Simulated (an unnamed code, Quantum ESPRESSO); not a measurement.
# The work function of Ir(111), 5 layers, one monolayer of Cl on top sites, level by level, part 3 of 6

Wanted: work functions and the surface dipole of Ir(111), 5 layers, one monolayer of Cl on top sites at several levels, with their cost.

Quantum ESPRESSO 7.5; plane-wave DFT, PBE, GBRV ultrasoft pseudopotentials; geometry and cross-check by the unnamed code with PAW datasets.

So far. Step 4 (Potential by pp.x): The vacuum is flat to 0.1 meV/Å, so its level is well defined. Inside the slab the curve depends on the local part of the pseudopotentials; only the vacuum level has a meaning of its own. Step 5 (Macroscopic average): Where the running mean is not flat inside, average.x's window, rounded to the grid, doesn't match the spacings there.

## (6) Density by pp.x

The density shows how far the electrons spill into the vacuum.

Input file rho.in:

```
&inputpp
  prefix = 'scf'
  outdir = './out'
  filplot = 'rho.dat'
  plot_num = 0
/
```

Command:

```sh
> OMP_NUM_THREADS=1 mpirun -n 4 pp.x -in rho.in > rho.out
```

Log:

```text
[banner, memory and clock lines left out]
Program POST-PROC v.7.5 starts

          URL

     ./out/scf.save/

     IMPORTANT: XC functional enforced from input :
     Exchange-correlation= PBE
                           (   1   4   3   4   0   0   0)
     Any further DFT definition will be discarded
     Please, verify this is what you really want

     negative rho (up, down):  1.613E+00 0.000E+00

     Adding external electric field

     Computed dipole along edir(3) :
        Dipole                0.0458 Ry au,          0.1163 Debye
        Dipole field          0.0005 Ry au,

        Potential amp.       -0.0484 Ry
        Total length         50.5566 bohr

     Calling punch_plot, plot_num =   0
     Writing data to file  rho.dat
     Message from routine chdens:
     namelist plot not found or invalid, exiting
```

This step gave:

```
electrons by integration : 82.00 e
```

The valence density, planar mean oscillates, so the rows of the table below give means over windows of 1 Å about each position, cut where the curve ends. Its maxima inside the range that stand out by 2 % of the span (Å: e/Å³): 8.0: 1.73, 8.6: 1.72, 10.2: 1.72, 10.8: 1.74, 12.5: 1.72, 13.0: 1.74, 14.7: 1.74, 15.2: 1.73, 17.0: 1.76, 17.4: 1.74, 19.6: 0.722. Its minima: 8.2: 1.55, 9.4: 0.379, 10.6: 1.55, 11.6: 0.377, 12.8: 1.55, 13.8: 0.358, 15.0: 1.54, 16.1: 0.380, 17.2: 1.52, 18.3: 0.266.

Mean over planes. The valence density, planar mean by z; means over each step:

```csv
z (Å),"valence density, planar mean (e/Å³)"
4,3.6e-5
5,5.5e-4
6,0.00852
7,0.145
8,1.34
9,0.890
10,1.11
11,1.15
12,0.841
13,1.40
14,0.545
15,1.58
16,0.570
17,1.47
18,0.698
19,0.554
20,0.494
21,0.0365
22,0.00101
23,3.3e-5
```

Valence density in the ca plane at fractional y = 0.000, with atoms of Ir and Cl within 0.2 Å of it. It is the smooth field of the valence electrons, not physical close to the nuclei.

Ten steps, logarithmic in the rise over the least value, from '0' (-5.21 × 1e0 e/Å³) to '9' (5.63 × 1e0 e/Å³), each cell a mean:
```
99988888888888888999988888988888888888888888
99988888888888888899988888888888888888888888
88888888888888888888888888888888888888888888
88888898888889888888888888888888888888888888
88888888888888888888888888888888888888888888
99888888888888888899888888888888888888888888
99988888888888888999988888988888888888888888
38988888888888888980998888888888888888888888
```
Columns run along c (16.0 Å, from fractional 0.37 to 0.95 of the cell), rows up along a (2.7 Å). Atoms in or near the plane, at fractional coordinates: Ir at (0.38, 0.00), Ir at (0.62, 0.00), Cl at (0.70, 0.00).

The density integrates to 82.000 electrons, as the 82 of the input ask.

## (7) Projections on atomic orbitals

Projections on atomic orbitals tell which layers and orbitals hold the states near the zero of energy.

Input file pdos.in:

```
&projwfc
  prefix = 'scf'
  outdir = './out'
  filpdos = 'pdos'
  Emin = -0.029
  Emax = 11.971
  DeltaE = 0.1
  ngauss = 0
  degauss = 0.01
/
```

Command:

```sh
> OMP_NUM_THREADS=1 mpirun -n 4 projwfc.x -in pdos.in > pdos.out
```

Log:

```text
[banner, memory and clock lines left out]
Program PROJWFC v.7.5 starts

          URL

     ./out/scf.save/

     IMPORTANT: XC functional enforced from input :
     Exchange-correlation= PBE
                           (   1   4   3   4   0   0   0)
     Any further DFT definition will be discarded
     Please, verify this is what you really want

     negative rho (up, down):  1.613E+00 0.000E+00

     Adding external electric field

     Computed dipole along edir(3) :
        Dipole                0.0458 Ry au,          0.1163 Debye
        Dipole field          0.0005 Ry au,

        Potential amp.       -0.0484 Ry
        Total length         50.5566 bohr

     Gaussian broadening (read from input): ngauss,degauss=   0    0.010000

     Calling projwave ....
     one sub-group per band group will be used

     linear algebra parallelized on   4 procs

  Problem Sizes
  natomwfc =           64
  nx       =           32
  nbnd     =           49
  nkstot   =           74
  npwx     =         1318
  nkb      =          123

     Atomic states used for projection
     (read from pseudopotential files):

     state #   1: atom   1 (Ir ), wfc  1 (l=1 m= 1)
     state #   2: atom   1 (Ir ), wfc  1 (l=1 m= 2)
     state #   3: atom   1 (Ir ), wfc  1 (l=1 m= 3)
     state #   4: atom   1 (Ir ), wfc  2 (l=2 m= 1)
     state #   5: atom   1 (Ir ), wfc  2 (l=2 m= 2)
     state #   6: atom   1 (Ir ), wfc  2 (l=2 m= 3)
     state #   7: atom   1 (Ir ), wfc  2 (l=2 m= 4)
     state #   8: atom   1 (Ir ), wfc  2 (l=2 m= 5)
     state #   9: atom   1 (Ir ), wfc  3 (l=0 m= 1)
     state #  10: atom   1 (Ir ), wfc  4 (l=1 m= 1)
     state #  11: atom   1 (Ir ), wfc  4 (l=1 m= 2)
     state #  12: atom   1 (Ir ), wfc  4 (l=1 m= 3)
     state #  13: atom   2 (Ir ), wfc  1 (l=1 m= 1)
     state #  14: atom   2 (Ir ), wfc  1 (l=1 m= 2)
     state #  15: atom   2 (Ir ), wfc  1 (l=1 m= 3)
     state #  16: atom   2 (Ir ), wfc  2 (l=2 m= 1)
     state #  17: atom   2 (Ir ), wfc  2 (l=2 m= 2)
     state #  18: atom   2 (Ir ), wfc  2 (l=2 m= 3)
     state #  19: atom   2 (Ir ), wfc  2 (l=2 m= 4)
     state #  20: atom   2 (Ir ), wfc  2 (l=2 m= 5)
     state #  21: atom   2 (Ir ), wfc  3 (l=0 m= 1)
     state #  22: atom   2 (Ir ), wfc  4 (l=1 m= 1)
     state #  23: atom   2 (Ir ), wfc  4 (l=1 m= 2)
     state #  24: atom   2 (Ir ), wfc  4 (l=1 m= 3)
     state #  25: atom   3 (Ir ), wfc  1 (l=1 m= 1)
     state #  26: atom   3 (Ir ), wfc  1 (l=1 m= 2)
     state #  27: atom   3 (Ir ), wfc  1 (l=1 m= 3)
     state #  28: atom   3 (Ir ), wfc  2 (l=2 m= 1)
     state #  29: atom   3 (Ir ), wfc  2 (l=2 m= 2)
     state #  30: atom   3 (Ir ), wfc  2 (l=2 m= 3)
     state #  31: atom   3 (Ir ), wfc  2 (l=2 m= 4)
     state #  32: atom   3 (Ir ), wfc  2 (l=2 m= 5)
     state #  33: atom   3 (Ir ), wfc  3 (l=0 m= 1)
     state #  34: atom   3 (Ir ), wfc  4 (l=1 m= 1)
     state #  35: atom   3 (Ir ), wfc  4 (l=1 m= 2)
     state #  36: atom   3 (Ir ), wfc  4 (l=1 m= 3)
     state #  37: atom   4 (Ir ), wfc  1 (l=1 m= 1)
     state #  38: atom   4 (Ir ), wfc  1 (l=1 m= 2)
     state #  39: atom   4 (Ir ), wfc  1 (l=1 m= 3)
     state #  40: atom   4 (Ir ), wfc  2 (l=2 m= 1)
     state #  41: atom   4 (Ir ), wfc  2 (l=2 m= 2)
     state #  42: atom   4 (Ir ), wfc  2 (l=2 m= 3)
     state #  43: atom   4 (Ir ), wfc  2 (l=2 m= 4)
     state #  44: atom   4 (Ir ), wfc  2 (l=2 m= 5)
     state #  45: atom   4 (Ir ), wfc  3 (l=0 m= 1)
     state #  46: atom   4 (Ir ), wfc  4 (l=1 m= 1)
     state #  47: atom   4 (Ir ), wfc  4 (l=1 m= 2)
     state #  48: atom   4 (Ir ), wfc  4 (l=1 m= 3)
     state #  49: atom   5 (Ir ), wfc  1 (l=1 m= 1)
     state #  50: atom   5 (Ir ), wfc  1 (l=1 m= 2)
     state #  51: atom   5 (Ir ), wfc  1 (l=1 m= 3)
     state #  52: atom   5 (Ir ), wfc  2 (l=2 m= 1)
     state #  53: atom   5 (Ir ), wfc  2 (l=2 m= 2)
     state #  54: atom   5 (Ir ), wfc  2 (l=2 m= 3)
     state #  55: atom   5 (Ir ), wfc  2 (l=2 m= 4)
     state #  56: atom   5 (Ir ), wfc  2 (l=2 m= 5)
     state #  57: atom   5 (Ir ), wfc  3 (l=0 m= 1)
     state #  58: atom   5 (Ir ), wfc  4 (l=1 m= 1)
     state #  59: atom   5 (Ir ), wfc  4 (l=1 m= 2)
     state #  60: atom   5 (Ir ), wfc  4 (l=1 m= 3)
     state #  61: atom   6 (Cl ), wfc  1 (l=0 m= 1)
     state #  62: atom   6 (Cl ), wfc  2 (l=1 m= 1)
     state #  63: atom   6 (Cl ), wfc  2 (l=1 m= 2)
     state #  64: atom   6 (Cl ), wfc  2 (l=1 m= 3)

[... projections of each state ...]
Lowdin Charges:

     Atom #   1: total charge =  14.9958, s =  0.4149,
     Atom #   1: total charge =  14.9958, p =  6.9173, pz=  2.2118, px=  2.3528, py=  2.3528,
     Atom #   1: total charge =  14.9958, d =  7.6635, dz2=  1.5186, dxz=  1.5996, dyz=  1.5996, dx2-y2=  1.4728, dxy=  1.4728,
     Atom #   2: total charge =  14.9730, s =  0.3239,
     Atom #   2: total charge =  14.9730, p =  7.0191, pz=  2.3504, px=  2.3343, py=  2.3343,
     Atom #   2: total charge =  14.9730, d =  7.6300, dz2=  1.4777, dxz=  1.5526, dyz=  1.5526, dx2-y2=  1.5236, dxy=  1.5236,
     Atom #   3: total charge =  14.9897, s =  0.3243,
     Atom #   3: total charge =  14.9897, p =  7.0153, pz=  2.3375, px=  2.3389, py=  2.3389,
     Atom #   3: total charge =  14.9897, d =  7.6501, dz2=  1.4649, dxz=  1.5618, dyz=  1.5618, dx2-y2=  1.5309, dxy=  1.5309,
     Atom #   4: total charge =  15.0059, s =  0.3284,
     Atom #   4: total charge =  15.0059, p =  7.0364, pz=  2.3429, px=  2.3468, py=  2.3468,
     Atom #   4: total charge =  15.0059, d =  7.6411, dz2=  1.4797, dxz=  1.5605, dyz=  1.5605, dx2-y2=  1.5202, dxy=  1.5202,
     Atom #   5: total charge =  15.1414, s =  0.3786,
     Atom #   5: total charge =  15.1414, p =  7.0974, pz=  2.3668, px=  2.3653, py=  2.3653,
     Atom #   5: total charge =  15.1414, d =  7.6655, dz2=  1.2839, dxz=  1.6578, dyz=  1.6578, dx2-y2=  1.5330, dxy=  1.5330,
     Atom #   6: total charge =   6.7768, s =  1.7945,
     Atom #   6: total charge =   6.7768, p =  4.9823, pz=  1.5524, px=  1.7150, py=  1.7150,
     Atom #   6: total charge =   6.7768, d =  0.0000, dz2=  0.0000, dxz=  0.0000, dyz=  0.0000, dx2-y2=  0.0000, dxy=  0.0000,
     Spilling Parameter:   0.0014
```

Numbers from this step:

* spilling of the projection: 0.0014

Projected DOS an atom over height of the atomic layer and energy from the Fermi level. Columns are the atomic layers from the bottom up.

Values in states/eV, 22 rows by 6 columns, each cell a mean:
```
0.93 1.28 1.44 1.23 1.17 0.47
1.39 1.55 1.26 1.35 0.93 0.46
1.46 0.91 0.68 0.81 0.85 0.48
1.41 0.95 1.11 0.84 1.06 0.43
1.52 1.18 0.79 1.10 0.86 0.66
1.33 0.80 0.88 0.82 0.95 0.64
1.52 0.90 1.57 1.08 1.32 0.60
1.43 0.86 0.95 0.92 1.04 0.71
1.30 0.89 0.80 0.98 1.42 0.65
2.01 1.22 1.09 1.20 1.70 0.75
1.99 1.51 1.74 1.63 1.40 0.51
1.38 1.57 1.70 1.64 1.11 0.43
0.97 1.33 1.22 1.47 1.08 0.48
0.92 1.12 1.31 1.27 0.95 0.48
1.06 1.19 1.24 1.13 1.22 0.93
0.69 0.90 0.82 0.86 0.95 0.84
0.73 1.02 0.83 0.88 1.13 0.62
1.17 1.71 1.14 1.21 1.46 0.96
0.58 1.21 1.19 1.25 1.21 0.93
0.47 1.22 1.15 1.29 0.85 0.70
0.30 0.77 0.76 0.73 0.52 0.47
0.14 0.36 0.44 0.47 0.32 0.20
```
Columns: height of the atomic layer (Å) from 8.3 to 19.5; rows upwards: energy from the Fermi level (eV) from -8.00 to 1.10.

The atomic orbitals miss 0.1 % of the occupied states; for empty states the projections can miss much more.

## (8) Ground state: open boundaries by the effective screening medium

Open boundaries by another road: assume_isolated = 'esm' with bc1, the slab centred on z = 0.

Input file esm.in:

```
&control
  prefix = 'esm'
  outdir = './out'
  pseudo_dir = './pseudo'
  calculation = 'scf'
  tprnfor = .true.
/
&system
  ibrav = 0
  nat = 6
  ntyp = 2
  ecutwfc = 40
  ecutrho = 200
  occupations = 'smearing'
  smearing = 'mv'
  degauss = 0.02
  assume_isolated = 'esm'
  esm_bc = 'bc1'
/
&electrons
  conv_thr = 1e-07
  mixing_beta = 0.4
  electron_maxstep = 120
  mixing_mode = 'local-TF'
/
ATOMIC_SPECIES
  Ir  192.2170  ir_pbe_v1.2.uspp.F.UPF
  Cl  35.4500  cl_pbe_v1.4.uspp.F.UPF
CELL_PARAMETERS angstrom
  2.71529003979442 0.00000000000000 0.00000000000000
  1.35764501989721 2.35151015310483 0.00000000000000
  0.00000000000000 0.00000000000000 27.86810013480000
ATOMIC_POSITIONS crystal
  Ir  0.666666666667 0.666666666667 -0.200402619071
  Ir  0.000000000000 0.000000000000 -0.120848396771
  Ir  0.333333333333 0.333333333333 -0.041294174371
  Ir  0.666666666667 0.666666666667 0.039857098948
  Ir  0.000000000000 -0.000000000000 0.119061832069
  Cl  -0.000000000000 -0.000000000000 0.200402619071
K_POINTS automatic
  12 12 1 0 0 0
```

Command:

```sh
> OMP_NUM_THREADS=1 mpirun -n 4 pw.x -nk 4 -in esm.in > esm.out
```

Log:

```text
[banner, memory and clock lines left out]
Program PWSCF v.7.5 starts

          URL

     Message from routine setup:
     using ibrav=0 with symmetry is DISCOURAGED, use correct ibrav instead

     G-vector sticks info

     bravais-lattice index     =            0
     lattice parameter (alat)  =       5.1312  a.u.
     unit-cell volume          =    1200.7900 (a.u.)^3
     number of atoms/cell      =            6
     number of atomic types    =            2
     number of electrons       =        82.00
     number of Kohn-Sham states=           49
     kinetic-energy cutoff     =      40.0000  Ry
     charge density cutoff     =     200.0000  Ry
     scf convergence threshold =      1.0E-07
     mixing beta               =       0.4000
     number of iterations used =            8  local-TF  mixing
     Exchange-correlation=  SLA  PW   PBX  PBC
                           (   1   4   3   4   0   0   0)

     Effective Screening Medium Method
     Boundary Conditions: Vacuum-Slab-Vacuum
     total charge in unit cell        =   0.0000
     grid points for fit at edges     =        4

     celldm(1)=   5.131155  celldm(2)=   0.000000  celldm(3)=   0.000000
     celldm(4)=   0.000000  celldm(5)=   0.000000  celldm(6)=   0.000000

     crystal axes: (cart. coord. in units of alat)
               a(1) = (   1.000000   0.000000   0.000000 )
               a(2) = (   0.500000   0.866025   0.000000 )
               a(3) = (   0.000000   0.000000  10.263397 )

     reciprocal axes: (cart. coord. in units 2 pi/alat)
               b(1) = (  1.000000 -0.577350  0.000000 )
               b(2) = (  0.000000  1.154701  0.000000 )
               b(3) = (  0.000000  0.000000  0.097434 )

     PseudoPot. # 1 for Ir read from file:
     ./pseudo/ir_pbe_v1.2.uspp.F.UPF
     Pseudo is Ultrasoft + core correction, Zval = 15.0
     Generated by new atomic code, or converted to UPF format
     Using radial grid of  983 points,  7 beta functions with:
                l(1) =   0
                l(2) =   0
                l(3) =   1
                l(4) =   1
                l(5) =   1
                l(6) =   2
                l(7) =   2
     Q(r) pseudized with  8 coefficients,  rinner =    1.400   1.400   1.400
                                                       1.400   1.400

     PseudoPot. # 2 for Cl read from file:
     ./pseudo/cl_pbe_v1.4.uspp.F.UPF
     Pseudo is Ultrasoft + core correction, Zval =  7.0
     Generated by new atomic code, or converted to UPF format
     Using radial grid of  909 points,  6 beta functions with:
                l(1) =   0
                l(2) =   0
                l(3) =   1
                l(4) =   1
                l(5) =   2
                l(6) =   2
     Q(r) pseudized with  8 coefficients,  rinner =    1.300   1.300   1.300
                                                       1.300   1.300

[...]
estimated scf accuracy    <      32.34826481 Ry

     iteration #112     ecut=    40.00 Ry     beta= 0.40
     Davidson diagonalization with overlap
     ethr =  6.96E-04,  avg # of iterations =  2.8

     negative rho (up, down):  1.701E+00 0.000E+00

     total energy              =    -942.29327307 Ry
     estimated scf accuracy    <      24.96934188 Ry

     iteration #113     ecut=    40.00 Ry     beta= 0.40
     Davidson diagonalization with overlap
     ethr =  6.96E-04,  avg # of iterations =  1.1

     negative rho (up, down):  1.742E+00 0.000E+00

     total energy              =    -942.40486073 Ry
     estimated scf accuracy    <      28.41495469 Ry

     iteration #114     ecut=    40.00 Ry     beta= 0.40
     Davidson diagonalization with overlap
     ethr =  6.96E-04,  avg # of iterations =  1.0

     negative rho (up, down):  1.698E+00 0.000E+00

     total energy              =    -942.08786997 Ry
     estimated scf accuracy    <      47.20095460 Ry

     iteration #115     ecut=    40.00 Ry     beta= 0.40
     Davidson diagonalization with overlap
     ethr =  6.96E-04,  avg # of iterations =  1.0

     negative rho (up, down):  1.712E+00 0.000E+00

     total energy              =    -942.21886982 Ry
     estimated scf accuracy    <       8.22306352 Ry

     iteration #116     ecut=    40.00 Ry     beta= 0.40
     Davidson diagonalization with overlap
     ethr =  6.96E-04,  avg # of iterations =  1.1

     negative rho (up, down):  1.726E+00 0.000E+00

     total energy              =    -942.23674838 Ry
     estimated scf accuracy    <      10.26102108 Ry

     iteration #117     ecut=    40.00 Ry     beta= 0.40
     Davidson diagonalization with overlap
     ethr =  6.96E-04,  avg # of iterations =  1.0

     negative rho (up, down):  1.750E+00 0.000E+00

     total energy              =    -942.16696084 Ry
     estimated scf accuracy    <      10.63298542 Ry

     iteration #118     ecut=    40.00 Ry     beta= 0.40
     Davidson diagonalization with overlap
     c_bands:  1 eigenvalues not converged
     ethr =  6.96E-04,  avg # of iterations =  3.0

     negative rho (up, down):  1.661E+00 0.000E+00

     total energy              =    -942.10480657 Ry
     estimated scf accuracy    <       4.95647964 Ry

     iteration #119     ecut=    40.00 Ry     beta= 0.40
     Davidson diagonalization with overlap
     ethr =  6.96E-04,  avg # of iterations =  1.0

     negative rho (up, down):  1.679E+00 0.000E+00

     total energy              =    -942.13241486 Ry
     estimated scf accuracy    <       0.21638452 Ry

     iteration #120     ecut=    40.00 Ry     beta= 0.40
     Davidson diagonalization with overlap
     ethr =  2.64E-04,  avg # of iterations =  1.1

     negative rho (up, down):  1.677E+00 0.000E+00

     total energy              =    -942.13287245 Ry
     estimated scf accuracy    <       0.12383744 Ry

     End of self-consistent calculation

     convergence NOT achieved after 120 iterations: stopping

     XML data file, charge density

Note: The following floating-point exceptions are signalling: IEEE_DIVIDE_BY_ZERO IEEE_UNDERFLOW_FLAG
Note: The following floating-point exceptions are signalling: IEEE_DIVIDE_BY_ZERO IEEE_UNDERFLOW_FLAG
Note: The following floating-point exceptions are signalling: IEEE_DIVIDE_BY_ZERO IEEE_UNDERFLOW_FLAG
Note: The following floating-point exceptions are signalling: IEEE_DIVIDE_BY_ZERO IEEE_UNDERFLOW_FLAG
```

The run ended without convergence. The estimated SCF accuracy went from 1.54e+03 Ry in the first cycle kept to 0.124 Ry at best and 0.124 Ry in the last.

More iterations help only where the error still falls; otherwise the mixing, the start or the set-up has to change.

(Continued in part 4 of 6.)

[Logs are printed without paths, hosts, clocks, repeated set-up lines and the standing remarks that a program may print on its own settings, such as how far it seeks lower states.]

[Hosts, paths, dates, database ids (printed as entryN), source tags and the programs' standing remarks are cut or masked in the printed files.]

[Maps of the electrostatic potential energy from the unnamed code leave out the sawtooth potential of an applied field or a dipole correction, so their vacuum need not be flat; planar profiles and work functions include it.]
